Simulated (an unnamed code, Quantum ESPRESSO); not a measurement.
# F on the dimer atoms of C(100): the work function of the upper face at a withheld member of a series

**Set-up.** Quantum ESPRESSO 7.5, PBE, GBRV ultrasoft. Slabs of five layers in a cell of two dimers (four top atoms), H below; the upper three layers and the groups relax, under open boundaries (ESM, bc1) on a 2×2 mesh; levels and energies come from a 4×4 mesh. Fermi-Dirac smearing of 0.004 Ry; cells with an odd count of groups are spin-polarised. The series steps the coverage.

| coverage | work function of the upper face (eV) |
| --- | --- |
| 0 ML | 4.966 |
| 0.25 ML | 5.650 |
| 0.5 ML | 6.008 |
| 0.5025 ML | 6.118 |
| 0.75 ML | 6.409 |

**Question.** What is the work function of the upper face at 1 ML?

**Worked estimate.** The rows at 0.5025 ML and 0.75 ML give a slope of (6.409 − (6.118))/(0.75 − (0.5025)) = 1.176, so a straight line gives 6.703 eV. A parabola through these and the row at 0.5 ML gives −14.602 eV.

What the calculation gave: 6.611 eV. The line misses by +0.092 and the parabola by −21.213 eV. The line does better here.

**Limits.** One pattern a coverage; a thin slab at a typed lattice constant; semilocal levels.

Wall times in the study that this comes from, which may hold more runs than are used here (Quantum ESPRESSO's pw.x, cutoff 40 Ry), all on 16 MPI ranks of Arm Neoverse V2, shared host:

| run | level | formula | atoms | k-mesh | runs | wall time |
| --- | --- | --- | --- | --- | --- | --- |
| relaxation of atoms | PBE | H2C5 | 28 | 2×2×1 | 1 | 2.1 min |
| SCF | PBE | H2C5 | 28 | 4×4×1 | 1 | 35 s |
| relaxation of atoms | PBE, spin-polarised | H8C20F | 29 | 2×2×1 | 1 | 5.9 min |
| SCF | PBE, spin-polarised | H8C20F | 29 | 4×4×1 | 1 | 1.7 min |
| relaxation of atoms | PBE | H4C10F | 30 | 2×2×1 | 2 | 2.9 to 3 min each |
| SCF | PBE | H4C10F | 30 | 4×4×1 | 2 | 41 to 47 s each |
| relaxation of atoms | PBE, spin-polarised | H8C20F3 | 31 | 2×2×1 | 1 | 5.3 min |
| SCF | PBE, spin-polarised | H8C20F3 | 31 | 4×4×1 | 1 | 1.7 min |
| relaxation of atoms | PBE | H2C5F | 32 | 2×2×1 | 1 | 3.3 min |
| SCF | PBE | H2C5F | 32 | 4×4×1 | 1 | 58 s |
